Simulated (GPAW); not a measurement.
## As K ELNES/XANES of zinc-blende (GaAs)₁₋ₓ(AlAs)ₓ at x = 0.25 from DFT

Aim: the As K edge in zinc-blende (GaAs)₁₋ₓ(AlAs)ₓ at x = 0.25, one member of a composition series.

Calculated with GPAW 26.7.0; X-ray absorption from dipole matrix elements to empty bands, plane-wave PAW PBE.

### Step 1. Set-up

The cell holds 16 atoms: 2 Al, 8 As and 6 Ga. Its edges and angles: a = 7.997 Å, b = 7.997 Å, c = 7.997 Å, α = 60.0°, β = 60.0°, γ = 60.0°. 16-atom zinc-blende cell, 2 of 8 Ga sites taken by Al at random, lattice constants typed for the ends and interpolated (Vegard).

As a file:

```cif
data_structure
_symmetry_space_group_name_H-M 'P 1'
_symmetry_Int_Tables_number 1
_cell_length_a 7.9974
_cell_length_b 7.9974
_cell_length_c 7.9974
_cell_angle_alpha 60.000
_cell_angle_beta 60.000
_cell_angle_gamma 60.000
_cell_volume 361.68
loop_
_atom_site_label
_atom_site_type_symbol
_atom_site_fract_x
_atom_site_fract_y
_atom_site_fract_z
_atom_site_occupancy
Al1 Al 0.99518 0.99664 0.99940 1
As2 As 0.12223 0.12436 0.12257 1
Al3 Al 0.99879 0.00173 0.49724 1
As4 As 0.12733 0.12385 0.62501 1
Ga5 Ga 0.00335 0.49961 0.00323 1
As6 As 0.12729 0.62653 0.12473 1
Ga7 Ga 0.00183 0.50023 0.49661 1
As8 As 0.12350 0.62521 0.62571 1
Ga9 Ga 0.50274 0.00176 0.00174 1
As10 As 0.62095 0.12258 0.12297 1
Ga11 Ga 0.49946 0.99833 0.50481 1
As12 As 0.62726 0.12223 0.62216 1
Ga13 Ga 0.50039 0.49726 0.00133 1
As14 As 0.62111 0.62777 0.12474 1
Ga15 Ga 0.50152 0.49994 0.50019 1
As16 As 0.62694 0.62185 0.62552 1
```

### Step 2. Relaxation

The cell was built by hand, so its atoms are relaxed first: near-edge features follow bond lengths closely.

The input, relax.py:

```python
import numpy as np
from ase import Atoms
from ase.parallel import parprint, paropen
from gpaw import GPAW, PW, FermiDirac, Mixer, MixerDif, setup_paths
from ase.optimize import BFGS

atoms = Atoms('AlAsAlAsGaAsGaAsGaAsGaAsGaAsGaAs',
    cell=[[0, 5.655, 5.655],
     [5.655, 0, 5.655],
     [5.655, 5.655, 0]],
    scaled_positions=[[0.99518, 0.996641, 0.999398],
     [0.122226, 0.124357, 0.122566],
     [0.998785, 0.001735, 0.497242],
     [0.127327, 0.123851, 0.625015],
     [0.003351, 0.499608, 0.003226],
     [0.127292, 0.626526, 0.124726],
     [0.001831, 0.500226, 0.496612],
     [0.123501, 0.625211, 0.625707],
     [0.502744, 0.001761, 0.001736],
     [0.620949, 0.122577, 0.122969],
     [0.499456, 0.998325, 0.504811],
     [0.627259, 0.12223, 0.622165],
     [0.50039, 0.497256, 0.001333],
     [0.621108, 0.627774, 0.124744],
     [0.501517, 0.499939, 0.500187],
     [0.626936, 0.621847, 0.625519]],
    pbc=True)
atoms.calc = GPAW(legacy_gpaw=True, mode=PW(400, force_complex_dtype=True), xc='PBE', setups={},
    kpts={'size': (3, 3, 3), 'gamma': True}, occupations=FermiDirac(0.08),
    charge=0, mixer=Mixer(0.1, 5, 50), maxiter=150,
    convergence={'density': 0.0001, 'eigenstates': 1e-6}, txt='relax.txt')
steps = []
opt = BFGS(atoms, logfile='-')
opt.attach(lambda: steps.append([atoms.get_potential_energy(), float(np.linalg.norm(atoms.get_forces(), axis=1).max())]))
done = opt.run(fmax=0.05, steps=30)
out = dict(done=bool(done), steps=steps, frac=atoms.get_scaled_positions().tolist())
import json
with paropen('out.json', 'w') as f:
    json.dump(out, f)
```

On the command line:

```
$ OMP_NUM_THREADS=1 mpirun -n 4 gpaw python relax.py
```

Numbers of over 12 decimals in the logs are rounded to 6 here.

Output:

```text
Input parameters:
  convergence: {density: 0.0001,
                eigenstates: 1e-06}
  kpts: {gamma: True,
         size: (3, 3, 3)}
  maxiter: 150
  mixer: {backend: pulay,
          beta: 0.1,
          method: separate,
          nmaxold: 5,
          weight: 50}
  mode: {ecut: 400.0,
         force_complex_dtype: True,
         name: pw}
  occupations: {fixmagmom: False,
                name: fermi-dirac,
[...]
Forces in eV/Ang:
[...]
14 Ga   -0.00346    0.01002    0.00263
 15 As    0.00261   -0.00959    0.00059
Step     Time          Energy          fmax
BFGS:    0 01:45:21      -67.798916        1.094460
BFGS:    1 01:45:40      -67.845859        0.743892
BFGS:    2 01:45:59      -67.899009        0.144768
BFGS:    3 01:46:11      -67.900558        0.104075
BFGS:    4 01:46:23      -67.901758        0.083443
BFGS:    5 01:46:35      -67.902559        0.043945
[key lines of the parts left out:]
Converged after 6 iterations.
Dipole moment: (-27.028899, -27.326277, -27.426002) |e|*Ang
Free energy:    -67.902559
Fermi level: 5.22261
```

Wall time 1.8 min (4 MPI ranks of Arm Neoverse V2, shared host); peak memory 0.32 GiB; 7.1 min of CPU time.

In 5 steps the energy fell by 104 meV (energies extrapolated to zero smearing) and the largest force to 0.044 eV/Å. Atom 9 (Ga; the text counts from 1, the script from 0) is among those that moved most, by 0.06 Å.

### Step 3. Ground state of the crystal

The ground state comes first: it tells whether the system has a gap, which decides how the excited electron is treated.

The input, scf.py:

```python
import numpy as np
from ase import Atoms
from ase.parallel import parprint, paropen
from gpaw import GPAW, PW, FermiDirac, Mixer, MixerDif, setup_paths
from gpaw.test import gen
setup_paths.insert(0, '.')
gen('As', name='nch1s', xcname='PBE', corehole=(1, 0, 0), write_xml=True)
from gpaw.mpi import world
world.barrier()

atoms = Atoms('AlAsAlAsGaAsGaAsGaAsGaAsGaAsGaAs',
    cell=[[0, 5.655, 5.655],
     [5.655, 0, 5.655],
     [5.655, 5.655, 0]],
    scaled_positions=[[0.9972783, 0.0001708, 0.9984783],
     [0.1222425, 0.1234614, 0.1237104],
     [0.0015976, 0.0002401, 0.4970674],
     [0.1238599, 0.1231511, 0.6251183],
     [0.0004449, 0.4993184, 0.0014746],
     [0.1260508, 0.6264924, 0.1241877],
     [0.0020584, 0.4989583, 0.4998596],
     [0.1240839, 0.626728, 0.6255558],
     [0.4978313, 0.0008121, 0.9990461],
     [0.6240597, 0.1229917, 0.1267601],
     [0.4998608, 0.9977244, 0.5023197],
     [0.6276593, 0.1241808, 0.6236677],
     [0.5017442, 0.4982757, 0.0003351],
     [0.6252791, 0.6251582, 0.1249334],
     [0.4992386, 0.4996082, 0.5001733],
     [0.6265816, 0.6226001, 0.6253032]],
    pbc=True)
atoms.calc = calc = GPAW(legacy_gpaw=True, mode=PW(400, force_complex_dtype=True), xc='PBE', setups={5: 'nch1s'},
    kpts={'size': (3, 3, 3), 'gamma': True}, occupations=FermiDirac(0.05),
    charge=0, mixer=Mixer(0.1, 5, 50), maxiter=150,
    convergence={'density': 0.0001, 'eigenstates': 1e-6}, txt='scf.txt')
energy = atoms.get_potential_energy() + calc.get_reference_energy()
ef = calc.get_fermi_level()
out = dict(energy=energy, fermi=ef, forces=atoms.get_forces().tolist())
parprint(f'all-electron energy {energy:.4f} eV, Fermi level {ef:.4f} eV')
ev = np.array([[calc.get_eigenvalues(k, s) for k in range(len(calc.get_ibz_k_points()))] for s in range(calc.get_number_of_spins())])
out['homo'], out['lumo'], out['counts'] = ev[ev < ef].max(), ev[ev > ef].min(), sorted(set((ev < ef).sum((0, 2)).tolist()))
out['filled'] = (ev[:, 0] < ef).sum(1).tolist()
import json
with paropen('out.json', 'w') as f:
    json.dump(out, f)
```

On the command line:

```
$ OMP_NUM_THREADS=1 mpirun -n 4 gpaw python scf.py
```

Output:

```text
Input parameters:
  convergence: {density: 0.0001,
                eigenstates: 1e-06}
  kpts: {gamma: True,
         size: (3, 3, 3)}
  maxiter: 150
  mixer: {backend: pulay,
          beta: 0.1,
          method: separate,
          nmaxold: 5,
          weight: 50}
  mode: {ecut: 400.0,
         force_complex_dtype: True,
         name: pw}
  occupations: {fixmagmom: False,
                name: fermi-dirac,
                width: 0.05}
  setups: {5: nch1s}
  xc: PBE

Initialize ...

[... PAW data sets ...]

Reference energy: -822538.665315  # eV

Spin-paired calculation

[... convergence settings ...]
Symmetries present (total): 1
  [... symmetry matrices ...]

27 k-points: 3 x 3 x 3 Monkhorst-Pack grid
14 k-points in the irreducible part of the Brillouin zone
       k-points in crystal coordinates                weights
   0:     0.00000000    0.00000000    0.00000000          1/27
   1:     0.00000000    0.00000000    0.33333333          2/27
   2:     0.00000000    0.33333333   -0.33333333          2/27
   3:     0.00000000    0.33333333    0.00000000          2/27
   4:     0.00000000    0.33333333    0.33333333          2/27
   5:     0.33333333   -0.33333333   -0.33333333          2/27
   6:     0.33333333   -0.33333333    0.00000000          2/27
   7:     0.33333333   -0.33333333    0.33333333          2/27
   8:     0.33333333    0.00000000   -0.33333333          2/27
   9:     0.33333333    0.00000000    0.00000000          2/27
          ...
  13:     0.33333333    0.33333333    0.33333333          2/27

Wave functions: Plane wave expansion
  Cutoff energy: 400.000 eV
  Number of coefficients (min, max): 6534, 6615
  Pulay-stress correction: 0.000000 eV/Ang^3 (de/decut=0.000000)
  Using FFTW library
  Wavefunction extrapolation:
    Improved wavefunction reuse through dual PAW basis

Occupation numbers: Fermi-Dirac:
  width: 0.0500  # eV

Eigensolver
   Davidson(niter=2)

Densities:
  Coarse grid: 40*40*40 grid
  Fine grid: 80*80*80 grid
  Total Charge: 0.000000

Density mixing:
  Method: separate
  Backend: pulay
  Linear mixing parameter: 0.1
  old densities: 5
  Width of damping distribution: 1.1
  Damping of long wavelength oscillations: 50

[... Hamiltonian set-up ...]
Number of atoms: 16
Number of atomic orbitals: 64
Number of bands in calculation: 43
Number of valence electrons: 64
Bands to converge: occupied

... initialized

Initializing position-dependent things.

Density initialized from atomic densities
Creating initial wave functions:
  43 bands from LCAO basis set

                        Al  Ga
                         As
                As
                     Ga
                  As
            Ga        Ga
          As           As
               As
                   Ga
                As
           Ga
        As
            Al

Atomic positions and initial magnetic moments

Positions:
   0 Al     5.647361   11.286004    5.640575    ( 0.0000,  0.0000,  0.0000)
   1 As     1.397757    1.390864    1.389456    ( 0.0000,  0.0000,  0.0000)
   2 Al     2.812274    2.819951    0.010392    ( 0.0000,  0.0000,  0.0000)
   3 As     4.231463    4.235472    1.396847    ( 0.0000,  0.0000,  0.0000)
   4 Ga     2.831984    0.010855    2.826161    ( 0.0000,  0.0000,  0.0000)
   5 As     4.245096    1.415099    4.255632    ( 0.0000,  0.0000,  0.0000)
   6 Ga     5.648315    2.838346    2.833249    ( 0.0000,  0.0000,  0.0000)
[...]
13 As     4.241768    4.242452    7.071223    ( 0.0000,  0.0000,  0.0000)
  14 Ga     5.653764    5.651674    5.648479    ( 0.0000,  0.0000,  0.0000)
  15 As     7.056893    7.079409    7.064123    ( 0.0000,  0.0000,  0.0000)

Unit cell:
           periodic     x           y           z      points  spacing
  1. axis:    yes    0.000000    5.655000    5.655000    40     0.1632
  2. axis:    yes    5.655000    0.000000    5.655000    40     0.1632
  3. axis:    yes    5.655000    5.655000    0.000000    40     0.1632

  Lengths:   7.997378   7.997378   7.997378
  Angles:   60.000000  60.000000  60.000000

Effective grid spacing dv^(1/3) = 0.1781

iter:   1   -68.721858
iter:   2   -68.421772   -2.28  -0.84
iter:   3   -67.986784   -1.61  -0.90
iter:   4   -67.910862   -3.16  -1.37
iter:   5   -67.930349   -2.62  -1.46
iter:   6   -67.919789c  -2.99  -2.00
iter:   7   -67.906625c  -4.21  -1.98
iter:   8   -67.903599c  -4.66  -2.22
iter:   9   -67.901703c  -4.37  -2.39
iter:  10   -67.901636c  -4.98  -3.03
iter:  11   -67.901612c  -6.08c -3.26
iter:  12   -67.901608c  -6.77c -3.34
iter:  13   -67.901608c  -7.23c -3.46
iter:  14   -67.901606c  -7.60c -3.56
iter:  15   -67.901606c  -7.79c -3.92
iter:  16   -67.901606c  -7.90c -4.17c

Converged after 16 iterations.

Dipole moment: (-27.029148, -27.326254, -27.425328) |e|*Ang

Energy contributions relative to reference atoms: (reference = -822538.665315)

Kinetic:       +199.567777
Potential:     -176.226442
External:        +0.000000
XC:             -91.320883
Entropy (-ST):   -0.000032
Local:           +0.077958
SIC:             +0.000000
--------------------------
Free energy:    -67.901622
Extrapolated:   -67.901606

Showing only first 2 kpts
 Kpt  Band  Eigenvalues  Occupancy
  0    30      4.76414    1.99971
  0    31      4.77874    1.99961
  0    32      5.58909    0.00093
  0    33      5.82917    0.00001

  1    30      4.42170    2.00000
  1    31      4.42370    2.00000
  1    32      6.24858    0.00000
  1    33      6.58469    0.00000

Fermi level: 5.20555

Gap: 0.810 eV
Transition (v -> c):
  (s=0, k=0, n=31, [0.00, 0.00, 0.00]) -> (s=0, k=0, n=32, [0.00, 0.00, 0.00])
No difference between direct/indirect transitions

Forces in eV/Ang:
  0 Al   -0.00797    0.02677    0.00582
  1 As    0.03216    0.02312    0.01423
  2 Al    0.01251   -0.00965   -0.02314
  3 As    0.00319    0.01184    0.00890
  4 Ga   -0.01975    0.00142    0.01300
  5 As   -0.00063   -0.01141   -0.01691
  6 Ga   -0.00517   -0.01080    0.00091
[...]
13 As    0.01348   -0.00870   -0.00894
 14 Ga   -0.00343    0.01038    0.00302
 15 As    0.00301   -0.00959   -0.00159
Scalar-relativistic atomic PBE calculation for As (Arsenic, Z=33)
Core hole in 1s state (1s occupation: 2.0)
600 radial gridpoints.
|------------------------------------------------|
|------------------------------------------------|
[... the atom generator's iteration count ...]

Energy contributions:
-------------------------
Kinetic:    +2302.762658
XC:           -83.595879
Potential:  -4479.359419
-------------------------
Total:      -2260.192640

state      eigenvalue         ekin         rmax
-----------------------------------------------
1s^2.0 :  -430.411635   551.249601        0.030
2s^2.0 :   -54.613586   106.674080        0.170
2p^6.0 :   -47.910665   103.785672        0.136
3s^2.0 :    -6.990179    24.693859        0.522
3p^6.0 :    -4.913004    22.195959        0.521
3d^10.0:    -1.493755    17.032069        0.477
4s^2.0 :    -0.532368     3.019714        1.617
4p^3.0 :    -0.190938     1.759224        1.985
-----------------------------------------------
(units: Bohr and Hartree)

Generating PAW setup
Kinetic energy of the core from tauc = 2318.288972328952
Cutoffs:
rc(s)=2.000
rc(p)=2.000
rc(d)=2.000
rc(vbar)=1.800
rc(comp)=2.000
rc(nct)=2.000

Kinetic energy of the core states: 2291.445558
Charge: 0.0
Core electrons: 28.0
Valence electrons: 5.0
Pseudo-core charge: 1.207321
Shape function alpha=2.500
Pseudo-electron charge 6.663542
state    eigenvalue         norm
--------------------------------
4s(2) :    -0.532368     1.194216
*s    :     0.467632
4p(3) :    -0.190938     1.022597
*p    :     0.809062
*d    :     0.000000
--------------------------------

Diagonalizing with gridspacing h=0.050

state   all-electron     PAW
-------------------------------
4s:      -0.532368    -0.532674
4p:      -0.190938    -0.191179
*d:                    0.035724
*f:                    0.070513
-------------------------------
all-electron energy -822606.5669 eV, Fermi level 5.2055 eV
```

Run time: 34 s. Hardware: 4 MPI ranks; peak memory 0.32 GiB.

The mesh shows a gap of 0.81 eV. The excited electron is kept all the same, so that all members of the series, with or without a gap, are treated alike.

### Step 4. Cell without a hole, the energy reference

The photon energy needs a difference of total energies, so the cell and mesh of the coming hole run are first run without a hole.

scf.py: that of step 3 with these lines changed.

```diff
@@ -32,3 +32,3 @@
 atoms.calc = calc = GPAW(legacy_gpaw=True, mode=PW(400, force_complex_dtype=True), xc='PBE', setups={5: 'nch1s'},
-    kpts={'size': (3, 3, 3), 'gamma': True}, occupations=FermiDirac(0.05),
+    kpts={'size': (3, 3, 3), 'gamma': True}, occupations=FermiDirac(0.02),
     charge=0, mixer=Mixer(0.1, 5, 50), maxiter=150,
```

Output:

```text
Input parameters:
  convergence: {density: 0.0001,
                eigenstates: 1e-06}
  kpts: {gamma: True,
         size: (3, 3, 3)}
  maxiter: 150
  mixer: {backend: pulay,
          beta: 0.1,
          method: separate,
          nmaxold: 5,
          weight: 50}
  mode: {ecut: 400.0,
         force_complex_dtype: True,
         name: pw}
  occupations: {fixmagmom: False,
                name: fermi-dirac,
[...]
4s(2) :    -0.532368     1.194216
*s    :     0.467632
4p(3) :    -0.190938     1.022597
*p    :     0.809062
*d    :     0.000000
--------------------------------

Diagonalizing with gridspacing h=0.050

state   all-electron     PAW
-------------------------------
4s:      -0.532368    -0.532674
4p:      -0.190938    -0.191179
*d:                    0.035724
*f:                    0.070513
-------------------------------
all-electron energy -822606.5669 eV, Fermi level 5.1946 eV
[key lines of the parts left out:]
Converged after 16 iterations.
Dipole moment: (-27.029129, -27.326234, -27.425302) |e|*Ang
Free energy:    -67.901618
Fermi level: 5.19458
```

Wall time 34 s (4 MPI ranks); peak memory 0.32 GiB.

Reference energy: -822606.567 eV with the cores included.

(Part 1 of 3 ends here.)

[Banner, clock and machine lines of the logs are left out without a mark of their own.]

[Logs are printed without paths, hosts, clocks, repeated set-up lines and the standing remarks that a program may print on its own settings, such as how far it seeks lower states.]

[Hosts, paths, dates, database ids (printed as entryN), source tags and the programs' standing remarks are cut or masked in the printed files.]

[Lists of maxima count a maximum above −3 eV only where it reaches 4 % of the highest in the window and stands out from its surroundings by 2 % of it (1.5 % where it reaches 55 %); shoulders and weaker maxima are passed over, and of the rest the first, up to two pre-edge ones and the few strongest are named.]
